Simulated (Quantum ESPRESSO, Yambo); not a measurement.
# MgS (honeycomb monolayer): G0W0 with Yambo, start to end, part 2 of 2

How does a plane-wave GW calculation on MgS (honeycomb monolayer) run from the first input to the gap?

Quantum ESPRESSO 7.5 and Yambo 5.3.0; PBE and many-body steps on it, plane waves. Known limits of the many-body steps: not at the basis limit.

So far. Step 3 (Bands along the symmetry lines): The gap is 3.357 eV, as in the run before at this level. Step 4 (Empty states on the mesh, 6×6×1 mesh, 541 bands): On this mesh the gap is 3.357 eV.

### Step 5. Conversion and set-up

This step: Yambo 5.3.0; conversion and set-up on PBE, plane waves, norm-conserving pseudopotentials.

The states are converted to the many-body program's format and the q mesh is built.

Command:

```console
(cd o/x.save; p2y > p2y.log; mv SAVE ../..); yambo > setup.log
```

Output:

```text
 Yambo, version 5.3.0

 [02] CORE Variables Setup
 =========================

  [02.01] Unit cells
  ==================

  Cell kind             :  HCP
  Atoms in the cell     :  Mg  S
  number of Mg atoms    :  1
  number of S  atoms    :  1

  List of atomic masses
  Mass of Mg    :  24.30500
  Mass of S     :  32.06000

  List of atomic coordinates    : [cc]
  Mg1       : -0.45033E-09   4.4727       13.229      order 1
  S1       :   3.87344   2.23633  13.22742  order 2

  Alat factors          :   7.74687   6.70899  26.45617 [a.u.]
  Direct lattice volume :   1375.02    [a.u.]
  Direct lattice vectors:  A[ 1 ]  A[ 2 ]  A[ 3 ]
   A[ 1 ]:   1.0000      0.28167E-10   0.0000      [iru]
    7.7469      0.18897E-09   0.0000      [cc]
   A[ 2 ]: -0.500000  1.000000  0.000000  [iru]
  -3.873435  6.708987  0.000000  [cc]
   A[ 3 ]:  0.000000  0.000000  1.000000  [iru]
    0.00000   0.00000  26.45617  [cc]

  Recip. lattice volume :  0.180397 [a.u.]
  Recip. lattice vectors:  B[ 1 ]  B[ 2 ]  B[ 3 ]
   B[ 1 ]:  1.000000  0.500000  0.000000  [iku]
   0.811061  0.468266 -0.000000  [cc]
   B[ 2 ]: -0.28167E-10   1.0000       0.0000      [iku]
  -0.22845E-10  0.93653       0.0000      [cc]
   B[ 3 ]:  0.000000  0.000000  1.000000  [iku]
   0.000000 -0.000000  0.237494  [cc]

  [02.02] Symmetries
  ==================

  Inversion symmetry    : yes
  Spatial inversion     : no
  Inversion index       :   7
  K-space Time-reversal : yes
  Magnetic symmetries   : no
  Time-reversal derived K-space symmetries:   7  12
  Group table correct   : yes
  Symmetries units      :  [cc]

   [S  1]:   1.0000      0.49171E-26   0.0000      0.72403E-16   1.0000       0.0000       0.0000       0.0000       1.0000
   [S  2]: -0.500000  0.866025  0.000000 -0.866025 -0.500000  0.000000  0.000000  0.000000  1.000000
   [S  3]: -0.500000 -0.866025  0.000000  0.866025 -0.500000  0.000000  0.000000  0.000000  1.000000
   [S  4]:  -1.0000     -0.48787E-10   0.0000     -0.28167E-10   1.0000       0.0000       0.0000       0.0000       1.0000
   [S  5]:  0.500000  0.866025  0.000000  0.866025 -0.500000  0.000000  0.000000  0.000000  1.000000
   [S  6]:  0.500000 -0.866025  0.000000 -0.866025 -0.500000  0.000000  0.000000  0.000000  1.000000
   [S* 7]:  -1.0000     -0.49171E-26  -0.0000     -0.72403E-16  -1.0000      -0.0000      -0.0000      -0.0000      -1.0000
   [S* 8]:  0.500000 -0.866025 -0.000000  0.866025  0.500000 -0.000000 -0.000000 -0.000000 -1.000000
   [S* 9]:  0.500000  0.866025 -0.000000 -0.866025  0.500000 -0.000000 -0.000000 -0.000000 -1.000000
   [S*10]:   1.0000      0.48787E-10  -0.0000      0.28167E-10  -1.0000      -0.0000      -0.0000      -0.0000      -1.0000
   [S*11]: -0.500000 -0.866025 -0.000000 -0.866025  0.500000 -0.000000 -0.000000 -0.000000 -1.000000
   [S*12]: -0.500000  0.866025 -0.000000  0.866025  0.500000 -0.000000 -0.000000 -0.000000 -1.000000

  [02.03] Reciprocal space
[...]
BZ  K-points                                      :   36

  K/Q-points units:
  rlu = crystal or reduced units; cc = cartesian coordinates; iku = interal k-units

  K [1]          [rlu]:  0.000000  0.000000  0.000000
         WF components:  15433
  K [2]          [rlu]: -0.20831E-26  0.16667       0.0000
         WF components:  15385
  K [3]          [rlu]: -0.41662E-26  0.33333       0.0000
         WF components:  15380
  K [4]          [rlu]:  0.45979E-27 -0.50000       0.0000
         WF components:  15400
  K [5]          [rlu]:  0.166667  0.166667  0.000000
         WF components:  15367
  K [6]          [rlu]:  0.166667  0.333333  0.000000
         WF components:  15403
  K [7]          [rlu]:  0.333333  0.333333  0.000000
         WF components:  15381

  [02.05] Energies & Occupations
  ==============================

  [X] === General ===
  [X] Electronic Temperature                        :  0.000000  0.000000 [eV K]
  [X] Bosonic    Temperature                        :  0.000000  0.000000 [eV K]
  [X] Finite Temperature mode                       : no
  [X] El. density                                   :  0.78525E+23 [cm-3]
  [X] Fermi Level                                   : -3.783673 [eV]

  [X] === Gaps and Widths ===
  [X] Conduction Band Min                           :  3.357028 [eV]
  [X] Valence Band Max                              :  0.000000 [eV]
  [X] Filled Bands                                  :   8
  [X] Empty Bands                                   :     9   541
  [X] Direct Gap                                    :  3.847525 [eV]
  [X] Direct Gap localized at k                     :  1
  [X] Indirect Gap                                  :  3.357028 [eV]
  [X] Indirect Gap between kpts                     :   7   1
  [X] Last valence band width                       :  0.614796 [eV]
  [X] 1st conduction band width                     :  2.201529 [eV]

  E @ K [1]:  [eV]
  -74.28918 -41.15115 -41.01364 -41.01364 -10.77765  -0.83081  -0.49050  -0.49050
[...]
occ @ K [1]
[...]
E @ K [2]:  [eV]
[...]
occ @ K [2]
[...]
E @ K [3]:  [eV]
[...]
occ @ K [3]
[...]
E @ K [4]:  [eV]
[...]
occ @ K [4]
[...]
E @ K [5]:  [eV]
[...]
occ @ K [5]
[...]
E @ K [6]:  [eV]
[...]
occ @ K [6]
[...]
E @ K [7]:  [eV]
[...]
occ @ K [7]
   2.000000  2.000000  2.000000  2.000000  2.000000  2.000000  2.000000  2.000000
   0.000000  0.000000  0.000000  0.000000  0.000000  0.000000  0.000000  0.000000

 [03] Transferred momenta grid and indexing
 ==========================================

 IBZ Q-points                                      :   7
 BZ  Q-points                                      :   36

 K/Q-points units:
 rlu = crystal or reduced units; cc = cartesian coordinates; iku = interal k-units

 Q [1]          [rlu]:  0.000000  0.000000  0.000000
 Q [2]          [rlu]:  0.13934E-16  0.16667       0.0000
 Q [3]          [rlu]:  0.27868E-16  0.33333       0.0000
 Q [4]          [rlu]: -0.41802E-16 -0.50000       0.0000
 Q [5]          [rlu]:  0.166667  0.166667  0.000000
 Q [6]          [rlu]:  0.166667  0.333333  0.000000
 Q [7]          [rlu]:  0.333333  0.333333  0.000000

  [03.01] X indexes
  =================

   [03.01.01] Sigma indexes
   ========================

 [06] Game Over & Game summary
```

### Step 6. Screening and self-energy, 6×6×1 mesh, 118 bands, screening to 129.3 eV

Now the one-shot GW correction: screening in the RPA, then the self-energy of the levels asked for.

This step: G0W0 on PBE, plane waves, norm-conserving pseudopotentials.

The input, gw1.in:

```
HF_and_locXC
gw0
dyson
ppa
em1d
rim_cut
rim_w
RandQpts= 3000000
RandGvec= 100 RL
CUTGeo= "slab z"
RandGvecW= 9 RL
EXXRLvcs= 76 Ry
VXCRLvcs= 304 Ry
Chimod= "HARTREE"
% BndsRnXp
 1 | 118 |
%
NGsBlkXp= 9.5 Ry
% LongDrXp
 1 | 1 | 0 |
%
% GbndRnge
 1 | 118 |
%
DysSolver= "n"
ExtendOut
PPAPntXp= 27.21138 eV
% QPkrange
 7 | 7 | 7 | 10 |
 1 | 1 | 7 | 10 |
%
```

Command:

```console
OMP_NUM_THREADS=1 mpirun -n 4 yambo -F gw1.in -J gw1 -C gw1 > gw1.log
```

Output:

```text
 Yambo, version 5.3.0

 [02] CORE Variables Setup
 =========================

  [... cell, symmetries and grids as in the set-up ...]

  [02.05] Energies & Occupations
  ==============================

  [X] === General ===
  [X] Electronic Temperature                        :  0.000000  0.000000 [eV K]
  [X] Bosonic    Temperature                        :  0.000000  0.000000 [eV K]
  [X] Finite Temperature mode                       : no
  [X] El. density                                   :  0.78525E+23 [cm-3]
  [X] Fermi Level                                   : -3.783673 [eV]

  [X] === Gaps and Widths ===
  [X] Conduction Band Min                           :  3.357028 [eV]
  [X] Valence Band Max                              :  0.000000 [eV]
  [X] Filled Bands                                  :   8
  [X] Empty Bands                                   :     9   541
  [X] Direct Gap                                    :  3.847525 [eV]
  [X] Direct Gap localized at k                     :  1
  [X] Indirect Gap                                  :  3.357028 [eV]
  [X] Indirect Gap between kpts                     :   7   1
  [X] Last valence band width                       :  0.614796 [eV]
  [X] 1st conduction band width                     :  2.201529 [eV]

 [03] Transferred momenta grid and indexing
 ==========================================

 IBZ Q-points                                      :   7
 BZ  Q-points                                      :   36

 K/Q-points units:
 rlu = crystal or reduced units; cc = cartesian coordinates; iku = interal k-units

 Q [1]          [rlu]:  0.000000  0.000000  0.000000
 Q [2]          [rlu]:  0.13934E-16  0.16667       0.0000
 Q [3]          [rlu]:  0.27868E-16  0.33333       0.0000
 Q [4]          [rlu]: -0.41802E-16 -0.50000       0.0000
 Q [5]          [rlu]:  0.166667  0.166667  0.000000
 Q [6]          [rlu]:  0.166667  0.333333  0.000000
 Q [7]          [rlu]:  0.333333  0.333333  0.000000

 [04] Coloumb potential Random Integration (RIM)
 ===============================================

 Performing RIM of v_slab

  [04.01] RIM initialization
  ==========================

  * Diagonal components only detected *

  8 x (sBL volume)        :  0.040088 [a.u.]
  sBZ random points       :  3000000
  Points outside the sBZ  :  24000829
  RL volume               :  0.180397 [a.u.]
  Integrated volume       :  0.180391 [a.u.]

  [04.02] RIM integrals
  =====================

  Gamma point sphere radius             :  0.036650 [a.u.]
  Points outside the sphere             :  2398884
  [Int_sBZ(q=0) 1/q^2]*(Vol_sBZ)^(-1/3) =:  7.391482
                                 should be <:  7.795600

  Summary of Coulomb integrals for non-metallic bands |Q|[au] RIM/Bare

  Q [1] 0.100000E-4 0.948161 * Q [2] 0.156089 0.956008
  Q [5] 0.270354 1.011084 * Q [3] 0.312178 1.014771
  Q [6] 0.412972 1.014851 * Q [4] 0.468266 1.013239
  Q [7] 0.540707 1.010704
  Non-periodic chartesian directions : none
  Optical renormalization            :  26.45617 [au]
  Polarizability dimension           : length

 [05] Coloumb potential CutOffslab
 =================================

 Cut directionsZ
 Slab Cutoff:Z
 Symmetry test passed : yes

 [06] Dipoles
 ============

  [06.01] Setup: observables and procedures
  =========================================

 [07] Dynamic Dielectric Matrix (PPA)
 ====================================

 [WR./gw1//ndb.pp]---------------------------------------------------------------
  Brillouin Zone Q/K grids (IBZ/BZ)                :    7   36    7   36
  RL vectors                                       :  18377 [WF]
  Coulomb cutoff potential                         : slab z
  Electronic Temperature                           :  0.000000 [K]
  Bosonic    Temperature                           :  0.000000 [K]
  PPA    diel. fun.  energies                      : Perdew, Burke & Ernzerhof(X)+Perdew, Burke & Ernzerhof(C)
  wavefunctions                                    : Perdew, Burke & Ernzerhof(X)+Perdew, Burke & Ernzerhof(C)
  Global Gauge                                     : length
  X matrix size                                    :   735
  X band range                                     :    1  118
  X e/h energy range                               : -1.000000 -1.000000 [eV]
  X Time ordering                                  : R
  X Hxc Kernel                                     : HARTREE
  X Drude frequency                                :  0.000000  0.000000
  X poles                                          :  100.0000 [o/o]
  RL vectors in the sum                            :  18377
  [r,Vnl] included                                 : yes
  Field direction                                  :  0.707107E-5  0.707107E-5   0.00000
  BZ energy Double Grid                            : no
  BZ energy DbGd points                            : 0
  BZ Q point size factor                           : -1.000000
  X Optical Averaged directions                    : none

 [08] Local Exchange-Correlation + Non-Local Fock
 ================================================

 [VXC] Plane waves :  123099
 [EXS] Plane waves :  15457

 QP @ state[ 1 ] K range:  1  1
 QP @ state[ 1 ] b range:   7  10
 QP @ state[ 2 ] K range:   7   7
 QP @ state[ 2 ] b range:   7  10

 [xc] Functional : Perdew, Burke & Ernzerhof(X)+Perdew, Burke & Ernzerhof(C)
 [xc] LIBXC used to calculate xc functional
  PP Number of Atomic Species                      :  2
  NLCC RL compoments                               :  123099
  PP Number of Atomic Species                      :  2
  NLCC RL compoments                               :  123099

 [xc] E_xc :  -10.20728 [Ha]
      E_xc :  -20.41457 [Ry]

  Local XC kind (lXC) : Perdew, Burke & Ernzerhof(X)+Perdew, Burke & Ernzerhof(C)
  Non-Local XC kind (nlXC) : Hartree-Fock

  Corrections @ K [1] :  [eV]
 <7|nlXC|7> = -16.36422  0.85717E-17 <7|lXC|7> = -12.95088  0.37763E-15
 <8|nlXC|8> = -16.36422 -0.16106E-17 <8|lXC|8> = -12.95088  0.18882E-15
 <9|nlXC|9> = -3.432191 -0.91804E-18 <9|lXC|9> = -6.754501 -0.74114E-27
 <10|nlXC|10> = -1.489762  0.58151E-19 <10|lXC|10> = -3.411375 -0.47204E-16

  Corrections @ K [7] :  [eV]
 <7|nlXC|7> = -15.54800  0.10148E-16 <7|lXC|7> = -11.58819 -0.70806E-16
 <8|nlXC|8> = -15.42669  0.34752E-17 <8|lXC|8> = -11.80695  0.94408E-16
 <9|nlXC|9> = -2.675711  0.12714E-17 <9|lXC|9> = -6.363395 -0.47204E-16
 <10|nlXC|10> = -4.037632 -0.22982E-18 <10|lXC|10> = -8.203733  0.84745E-29

  [08.01] Hartree-Fock occupations report
  =======================================

  [Hartree-Fock] === General ===
  [Hartree-Fock] Electronic Temperature             :  0.000000  0.000000 [eV K]
  [Hartree-Fock] Bosonic    Temperature             :  0.000000  0.000000 [eV K]
  [Hartree-Fock] Finite Temperature mode            : no
  [Hartree-Fock] El. density                        :  0.78525E+23 [cm-3]
  [Hartree-Fock] Fermi Level                        : -3.783673 [eV]

  [Hartree-Fock] === Gaps and Widths ===
  [Hartree-Fock] Conduction Band Min                :  4.074230 [eV]
  [Hartree-Fock] Valence Band Max                   : -0.101307 [eV]
  [Hartree-Fock] Filled Bands                       :   8
  [Hartree-Fock] Empty Bands                        :     9   541
  [Hartree-Fock] Direct Gap                         :  4.689025 [eV]
  [Hartree-Fock] Direct Gap localized at k          :  2
  [Hartree-Fock] Indirect Gap                       :  4.175537 [eV]
  [Hartree-Fock] Indirect Gap between kpts          :   4   2
  [Hartree-Fock] Last valence band width            :  3.802526 [eV]
  [Hartree-Fock] 1st conduction band width          :  5.172011 [eV]

 [09] Dyson equation: Newton solver
 ==================================

  [09.01] RIM-W interpolation
  ===========================

  [WARNING] RIM-W works only for 2D semiconductors with slab cutoff
  Found compatible q grid: 2D
  q_min[ 1 ]:  0.16667      0.33647E-11   0.0000     [rlu]
   0.166667  0.083333  0.000000 [iku]
  q_min[ 2 ]:  0.13934E-16  0.16667       0.0000     [rlu]
  -0.46945E-11  0.16667       0.0000     [iku]
  G-vectors :  13
  G-vectors loaded:  139
  Number of interpolated frequencies:  2

  Evaluating coefficients q = 0
  Evaluating coefficients q = 0

  [09.02] RIM-W integrals
  =======================

  8 x (sBL volume)        :  0.040088 [a.u.]
  sBZ random points       :  3000000
  Points outside the sBZ  :  24000829
  RL volume               :  0.180397 [a.u.]
  Integrated volume       :  0.180391 [a.u.]

  [09.03] RIM integrals
  =====================

  Comparison between head Wc = W - v averages: < Wc > [au] RIM-W/RIM

   < -Wc [Q = 1] > 0.107337E-1 0.575219E-5 * < -Wc [Q = 2] > 0.002861 0.002749
   < -Wc [Q = 3] > 0.586375E-3 0.575625E-3 * < -Wc [Q = 4] > 0.201741E-3 0.198974E-3
   < -Wc [Q = 5] > 0.844126E-3 0.828152E-3 * < -Wc [Q = 6] > 0.289577E-3 0.286256E-3
   < -Wc [Q = 7] > 0.143503E-3 0.142752E-3

  Comparison between head Wc = W - v averages: < Wc > [au] RIM-W/RIM

   < -Wc [G = 1,G`=0] > 0.107337E-1 0.575219E-5 * < -Wc [G = 2,G`=0] >-0.001055 0.000000
   < -Wc [G = 3,G`=0] >-0.001055 0.000000 * < -Wc [G = 4,G`=0] > 0.705638E-4  0.00000
   < -Wc [G = 5,G`=0] > 0.705638E-4  0.00000 * < -Wc [G = 6,G`=0] >-0.383696E-4  0.00000
   < -Wc [G = 7,G`=0] >-0.383696E-4  0.00000 * < -Wc [G = 8,G`=0] >-0.165502E-5  0.00000
   < -Wc [G = 9,G`=0] >-0.456833E-5  0.00000 * < -Wc [G = 10,G`=0] >-0.163186E-5  0.00000
   < -Wc [G = 11,G`=0] >-0.171269E-5  0.00000 * < -Wc [G = 12,G`=0] >-0.450870E-5  0.00000
   < -Wc [G = 13,G`=0] >-0.167531E-5  0.00000

 [10] G0W0 (W PPA)
 =================

 [  GW  ] Bands range     :    1  118
 [GW/PPA] G damping       :  0.100000 [eV]

 QP @ state[ 1 ] K range:  1  1
 QP @ state[ 1 ] b range:   7  10
 QP @ state[ 2 ] K range:   7   7
 QP @ state[ 2 ] b range:   7  10

  Sc/G bands                                       :    1  118
  Sc/G damping                                     :  0.100000 ev
  Sc bands terminator                              : no
  Sx RL components                                 :  15457

  QP @ state[ 1 ] K range                          :  1  1
  QP @ state[ 1 ] b range                          :   7  10
  QP @ state[ 2 ] K range                          :   7   7
  QP @ state[ 2 ] b range                          :   7  10
  GF energies kind                                 : Perdew, Burke & Ernzerhof(X)+Perdew, Burke & Ernzerhof(C)
  GF WF`s kind                                     : Perdew, Burke & Ernzerhof(X)+Perdew, Burke & Ernzerhof(C)
  Xs energies kind                                 : Perdew, Burke & Ernzerhof(X)+Perdew, Burke & Ernzerhof(C)
  Xs WF`s kind                                     : Perdew, Burke & Ernzerhof(X)+Perdew, Burke & Ernzerhof(C)

 [14] Game Over & Game summary
```

Numbers from this step:

* G0W0 gap on the points computed: 6.238 eV
* starting gap on the mesh: 3.357 eV
* k of the valence top: 0.3333, 0.3333, 0
* k of the conduction bottom: 0, 0, 0
* least direct G0W0 gap on the computed points: 6.535 eV
* Z at the valence top: 0.7985
* Z at the conduction bottom: 0.8617

The gap on the mesh goes from 3.36 eV to 6.24 eV, a correction of +2.88 eV.

Limits: finite bands, cutoff and mesh. v1 is the top filled band, c1 the lowest empty one. The levels before and after the correction (eV, zero at the valence-band top of each column):

|  | conduction bottom | valence top |
| --- | --- | --- |
| Kohn-Sham | 3.36 | 0.00 |
| G0W0 | 6.24 | 0.00 |

|  | level | energy (eV) |
| --- | --- | --- |
| Kohn-Sham | Γ v2-v1 | -0.490 |
| Kohn-Sham | Γ c1 | 3.357 |
| Kohn-Sham | Γ c2 | 5.511 |
| Kohn-Sham | (0.333 0.333 0) v2 | -1.921 |
| Kohn-Sham | (0.333 0.333 0) v1 | 0.000 |
| Kohn-Sham | (0.333 0.333 0) c1 | 5.559 |
| Kohn-Sham | (0.333 0.333 0) c2 | 6.814 |
| G0W0 | Γ v2-v1 | -0.296 |
| G0W0 | Γ c1 | 6.238 |
| G0W0 | Γ c2 | 7.982 |
| G0W0 | (0.333 0.333 0) v2 | -1.982 |
| G0W0 | (0.333 0.333 0) v1 | 0.000 |
| G0W0 | (0.333 0.333 0) c1 | 8.598 |
| G0W0 | (0.333 0.333 0) c2 | 10.014 |

### Step 7. Where the time went

Times are wall times on the hardware named with each run, good to a factor of about two.

| step | time | memory (GiB) |
| --- | --- | --- |
| ground state | 22 s | 0.59 |
| bands along the symmetry lines | 20 s | 0.4 |
| empty states on the mesh | 8.1 min | 3.0 |

### Step 8. Summary of results

| Property | Result |
| --- | --- |
| PBE gap | 3.36 eV, indirect |
| G0W0 gap on the mesh | 6.24 eV |
| GW settings | 6×6×1 mesh, 118 bands, screening to 129.3 eV, Godby-Needs plasmon pole |
| known limits | not at the basis limit |

G0W0 moves the gap on the mesh from 3.36 eV to 6.24 eV (+2.88 eV), with Z of 0.80 and 0.86 at the edges. Only 2 of the mesh's irreducible points were corrected, so a valley elsewhere could overtake. Bands and cutoff are finite, so the gap is not at the basis limit. The miss can reach some tenths of an eV and take either sign; the mesh is an error of its own. In the G0W0 run levels were corrected at 2 k points alone, so a gap called «on the mesh» is the least over those, and an edge elsewhere would be missed.

[Paths, hosts, dates, memory and timing lines, banners, echoed tables and standing remarks are left out of the program output.]

[Logs are printed without paths, hosts, clocks, repeated set-up lines and the standing remarks that a program may print on its own settings, such as how far it seeks lower states.]

[Runs of the session that timed out or met a known fault of the program may be left out.]

[Hosts, paths, dates, database ids (printed as entryN), source tags and the programs' standing remarks are cut or masked in the printed files.]
